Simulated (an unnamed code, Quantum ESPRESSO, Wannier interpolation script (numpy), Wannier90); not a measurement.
# Do two codes agree on the Hall response of free-standing triangular Re monolayer, spacing 2.74 A?, part 2 of 2

The same cell of free-standing triangular Re monolayer, spacing 2.74 A goes through two programs. Which numbers are robust?

unnamed code, and Quantum ESPRESSO with Wannier90; PBE, plane waves, spinors with spin–orbit coupling; Wannier interpolation.

So far, Hall conductivity along the spin axis (e²/h): step 4 (sums over the zone) -0.366.

### 8. Wannier90

Level of this step: PBE plane-wave DFT on spinors with spin-orbit coupling, PseudoDojo norm-conserving fully relativistic potentials; Wannier functions (Wannier90).

The subspace is chosen for smoothness across the zone with the frozen states kept; with no localisation steps the functions are the projections of the trial orbitals on that subspace.

File w.win:

```
num_wann = 18
num_bands = 81
exclude_bands = 1-8
dis_win_max = 30.6
dis_froz_max = 2.26
dis_num_iter = 100
dis_conv_tol = 1e-7
dis_mix_ratio = 0.8
num_iter = 0
conv_tol = 1e-6
conv_window = 4
num_print_cycles = 50
guiding_centres = true
spinors = true
spn_formatted = true
write_u_matrices = true
begin projections
f=0.000000,0.000000,0.500000:s;p;d
end projections
begin unit_cell_cart
ang
 2.74000000 0.00000000 0.00000000
 -1.37000000 2.37291000 0.00000000
 0.00000000 0.00000000 14.00000000
end unit_cell_cart
begin atoms_frac
Re 0.00000000 0.00000000 0.50000000
end atoms_frac
mp_grid = 6 6 1
begin kpoints
 0.0000000000 0.0000000000 0.0000000000
 0.0000000000 0.1666666667 0.0000000000
 0.0000000000 0.3333333333 0.0000000000
 ... (the rest of the uniform mesh)
end kpoints
```

Run with:

```sh
> OMP_NUM_THREADS=1 mpirun -n 2 wannier90.x w > wannier90.out
```

Log:

```text
[excerpt: banners, tables of k-points and intermediate centres left out]
                                    SYSTEM
                                    ------
                              Lattice Vectors (Ang)
                    a_1     2.740000   0.000000   0.000000
                    a_2    -1.370000   2.372910   0.000000
                    a_3     0.000000   0.000000  14.000000
                   Unit Cell Volume:      91.02483  (Ang^3)
                        Reciprocal-Space Vectors (Ang^-1)
                    b_1     2.293133   1.323941  -0.000000
[...]
 All done: wannier90 exiting
```

Wannier90's subspace iteration was stopped at its cap, which is common practice; the check of the interpolation is the first test of the model.

Read from the output:

```
gauge-invariant spread : 18.59 Å²
diagonal spread        : 0.001145 Å²
off-diagonal spread    : 12.33 Å²
total spread           : 30.92 Å²
```

Interpolated by postw90 (geninterp) along a path through the zone, the model misses the run's bands near the Fermi energy by 21 meV r.m.s. (95 meV at most).

### 9. Interpolation on dense meshes

The same sums are made on Wannier90's model.

A script takes Wannier90's subspace and gauge as they are, with no iterations of its own, and reads the exact spin matrices. Pairs of states closer than 0.02 eV are damped in the spin and orbital sums (the key broadening serves the optics alone). Meshes are rounded to multiples of the Wannier mesh, and the results are averaged over the point group, which imposes its zeros and equalities. The key l_leaves_out drops the listed p shells from the orbital operator. The cell holds 14.0 Å along the normal, vacuum included. Logs give S/cm of that cell; tables and results give the sheet's conductance, and components with a current or field along the normal have no meaning. The axis is that of the majority spin, which the programs print as a positive magnetization.

File berry.in:

```
seed = w
model = wannier90
reduce_mesh = true
fermi_energy = -0.74251
temperature = 200
threads = 2
electrons = 7
moments = -0.000 0.000 0.248
meshes = 66 66 1  150 150 1  222 222 1
outer_window = -7.72 30.6
frozen_window = -7.72 2.26
l_leaves_out = 2  # p shells of the metals
broadening = 0.1
plane = -0.5 -0.5 -0.0  1 0 0  0 1 0
plane_points = 61
node_window = 0.2
node_mesh = 14
```

Run with:

```sh
> python berry.py berry.in
```

Log:

```text
Wannier interpolation of Berry-phase quantities

 bands 81, functions 18, k-points 36 (6 6 1), neighbours 8
 states in the outer window: 60 to 80; frozen: 10 to 14
 subspace: Omega_I = 18.5872 A^2 [...]; least singular value of the projections 6.51e-02; [...]; share on the trial orbitals 0.9844
 total spread 30.9233 A^2
   n      centre (A)                     spread (A^2)
   1    0.0000    0.0000    7.0000     2.1832
   2    0.0000    0.0000    7.0000     2.2004
   3    0.0000    0.0000    7.0000     2.4616
   4    0.0000    0.0000    7.0000     2.4855
   5    0.0000    0.0000    7.0000     2.6774
   6    0.0000    0.0000    7.0000     2.6985
[...]
sums are averaged over 24 operations of the point group (12 with time reversal)
 Fermi level of the model for 7 electrons at 200 K: -0.6890 eV (+54 meV from the typed one)
 model ready after 1 s

 anomalous Hall conductivity at the Fermi level (S/cm)
   mesh            T = 0: yz          zx          xy    |  T: yz          zx          xy       seconds   points summed
   66   66    1          0.0         0.0       -48.1  |         0.0         0.0       -84.6       1.1      4356
  150  150    1          0.0         0.0       -59.0  |         0.0         0.0       -75.0       0.6      2340
  222  222    1          0.0         0.0       -46.9  |         0.0         0.0       -72.6       1.2      4788
 mesh 66 66 1: spin Hall z:xy x:yz y:zx     220.6      14.0      98.7; orbital    1301.8    -302.5     385.7; Nernst   0.000   0.000  -2.582
 mesh 150 150 1: spin Hall z:xy x:yz y:zx     221.1      13.5      98.7; orbital    1301.6    -302.0     388.4; Nernst   0.000   0.000  -2.473
 mesh 222 222 1: spin Hall z:xy x:yz y:zx     219.5      13.7      98.2; orbital    1300.9    -302.1     387.0; Nernst   0.000   0.000  -2.488
 largest part removed by the averaging on the shifted mesh 66 66 1 (noise of model and mesh): ahc 0, shc 1, ohc 6

 at the Fermi level, T = 200 K: states below 7.000, density of states 2.528 /eV a cell
 anomalous Nernst conductivity yz zx xy (A/(m K)):     0.000     0.000    -2.488
 plasma energies xx yy zz (eV):    4.933    4.933    0.000
 spin moment of the model (muB):    0.000    0.000    0.385
 orbital moment about the atoms (muB):   0.0000   0.0000  -0.0145
 spin Hall conductivity ((hbar/e) S/cm); rows current, columns field
   x         0.0        0.0        0.0
             0.0        0.0       13.7
             0.0      -98.2        0.0
   y         0.0        0.0      -13.7
             0.0        0.0        0.0
            98.2        0.0        0.0
   z         0.0      219.5        0.0
          -219.5        0.0        0.0
             0.0        0.0        0.0
 orbital (atom-centred) Hall conductivity ((hbar/e) S/cm); rows current, columns field
   x         0.0        0.0        0.0
             0.0        0.0     -302.1
             0.0     -387.0        0.0
   y         0.0        0.0      302.1
             0.0        0.0        0.0
           387.0        0.0        0.0
   z         0.0     1300.9        0.0
         -1300.9        0.0        0.0
             0.0        0.0        0.0
[...]
curvature map on 61 x 61 points: largest |Omega| x y z (A^2)        0.0        0.0      110.3

 touching points of neighbouring bands within 0.2 eV: 9 found (0 s; the search isn't exhaustive)
    k (fractional)              lower band  E-EF (eV)  Chern number
   0.2154   0.3091   0.0000        7      -0.169 line or unresolved
   0.3091   0.2154   0.0000        7      -0.169 line or unresolved
  -0.3178  -0.2119   0.0000        7      -0.158 line or unresolved
  -0.2119  -0.3178   0.0000        7      -0.158 line or unresolved
  -0.1354   0.0281   0.0000        9      -0.046 line or unresolved
   0.0281  -0.1353   0.0000        9      -0.046 line or unresolved
   0.1417  -0.0595   0.0000        9      -0.040 line or unresolved
  -0.0593   0.1417   0.0000        9      -0.040 line or unresolved
   0.0708   0.0714   0.0000        9      -0.039 line or unresolved

 done after 5 s
```

Elapsed: 5 s, on 2 threads; peak memory 0.2 GiB; 8.1 s of CPU time.

Counting electrons on the dense mesh moves the Fermi energy by +54 meV from the typed one; the mesh and smearing of the self-consistent run and the miss of the model all enter. All sums of the script use the moved value.

The model follows the run's bands within 1.5 eV of the Fermi energy to 21 meV r.m.s. and 95 meV at worst, inside the 50 and 400 meV that were set as limits.

On the meshes from coarse to fine the Hall conductance at 200 K reads -0.306, -0.271 and -0.263 e²/h. The last step changes it by about 3 %.

On the meshes from coarse to fine the spin Hall component z:xy at 200 K reads 0.797, 0.799 and 0.793 (hbar/e) e²/h. The last step changes it by under 1 %, so at the Fermi energy the sum has settled for this model.

### 10. Side by side

Potentials: norm-conserving in the unnamed code, norm-conserving in Quantum ESPRESSO (the same PseudoDojo files). Cutoffs 780 and 829.9 eV, self-consistent meshes 9×9×1 and 9×9×1, smearing 0.05 and 0.05 eV.

| quantity | unnamed code | Quantum ESPRESSO |
| --- | --- | --- |
| Hall conductivity, xy (e²/h) | -0.366 | -0.263 |
| Nernst conductivity, xy (nA/K) | -4.246 | -3.483 |
| spin Hall conductivity ((hbar/e) e²/h) | 0.731 | 0.793 |
| miss along the path near the Fermi energy, r.m.s. (eV) | 0.01568 | 0.0208 |

The runs together. Anomalous Hall conductivity against shift of the Fermi energy, zero at the neutral filling:

| shift of the Fermi energy (eV) | unnamed code (e²/h) | Quantum ESPRESSO (e²/h) |
| --- | --- | --- |
| -1.50 | 1.36 | 1.55 |
| -1.40 | 0.859 | 0.818 |
| -1.35 | -0.013 | -0.028 |
| -1.25 | 0.426 | 0.406 |
| -1.20 | 0.424 | 0.364 |
| -1.10 | -0.04 | -0.185 |
| -1.00 | -0.166 | -0.175 |
| -0.95 | -0.207 | -0.228 |
| -0.85 | -0.589 | -0.617 |
| -0.75 | -0.701 | -0.719 |
| -0.70 | -0.456 | -0.511 |
| -0.60 | -0.185 | -0.236 |
| -0.55 | -0.197 | -0.227 |
| -0.45 | -0.324 | -0.331 |
| -0.35 | -0.606 | -0.609 |
| -0.30 | -0.705 | -0.692 |
| -0.20 | -0.259 | -0.428 |
| -0.10 | -1.48 | -1.55 |
| -0.05 | -1.68 | -1.44 |
| 0.00 | -0.366 | -0.262 |
| 0.05 | 0.464 | 0.46 |
| 0.10 | 0.916 | 0.911 |
| 0.20 | 1.48 | 1.53 |
| 0.30 | 2.15 | 2.23 |
| 0.35 | 2.42 | 2.43 |
| 0.45 | 2.15 | 1.86 |
| 0.55 | 1.25 | 0.897 |
| 0.60 | 0.853 | 0.532 |
| 0.70 | 0.415 | 0.125 |
| 0.75 | 0.217 | 0.013 |
| 0.85 | -0.253 | -0.375 |
| 0.95 | -0.596 | -0.784 |
| 1.00 | -0.424 | -0.619 |
| 1.10 | -0.328 | -0.396 |
| 1.20 | -0.469 | -0.514 |
| 1.25 | -0.695 | -0.735 |
| 1.35 | -1.18 | -1.25 |
| 1.40 | -0.111 | -0.331 |
| 1.50 | 3.01 | 2.94 |

### 11. A check by hand

The log gives -72.6 S/cm for a cell 14.00 Å high. A sheet's conductance is that value times the height: -72.6 S/cm × 14.00×10⁻⁸ cm = -1.017×10⁻⁵ S. One quantum is e²/h = 3.874×10⁻⁵ S, so the sheet carries -0.263 e²/h, whatever the vacuum.

### 12. Results

* Hall conductivity, xy, the unnamed code: -0.366 e²/h
* Hall conductivity, xy, Quantum ESPRESSO: -0.263 e²/h
* spin Hall conductivity, the unnamed code: 0.731 (hbar/e) e²/h
* spin Hall conductivity, Quantum ESPRESSO: 0.793 (hbar/e) e²/h

What this shows: The Hall conductivities, -0.366 and -0.263, differ by 28 % of the larger, more than the last mesh step of either sum. The cause can lie in the models or in the self-consistent states themselves; these runs don't tell which. The spin Hall conductivities, 0.731 and 0.793, differ by 7.8 % of the larger. A shift of the Fermi energy by ±0.1 eV moves the largest component of the unnamed-code model between -1.68 and 0.916 e²/h, so doping, disorder or another functional can change it much. The curve is so steep there that the model's miss of 16 meV alone stands for about 0.34 e²/h. Leaving out the off-diagonal position elements (the tight-binding limit) moves the Hall vector by 18 %. Over the scan the two curves (xy) lie furthest apart at a shift of 0.50 eV (1.71 against 1.36), which is 12 % of the larger curve's peak. Both models are summed by one script on like meshes, so this tests the states and the Wannier functions, not the sum. The spin operators differ too: projected for the unnamed code, exact for Quantum ESPRESSO. The self-consistent runs give net moments of 0.37 and 0.37 μB a cell. In the results only the spin Hall component with the spin along the moments is given; where spin–orbit splittings are small, it also hangs on the damping of close pairs (0.02 eV here). Only the intrinsic part is computed; wherever there are carriers, scattering adds side-jump and skew parts of either sign. The moments ended far under the typed ones, so the state and its Hall response may hang strongly on the settings. The atoms were not relaxed.

[Logs and program files are shortened in this print: banners, set-up blocks, solver, clock and traceback lines can be left out without a mark of their own.]

[Logs are printed without paths, hosts, clocks, repeated set-up lines and the standing remarks that a program may print on its own settings, such as how far it seeks lower states.]

[Hosts, paths, dates, database ids (printed as entryN), source tags and the programs' standing remarks are cut or masked in the printed files.]

[Where a cell is said to come from a database of computed structures, the database is the Materials Project.]

[Lattice constants of own cells that a recipe calls measured were typed without a cited source.]

[This study's Quantum ESPRESSO runs used version 7.5.]
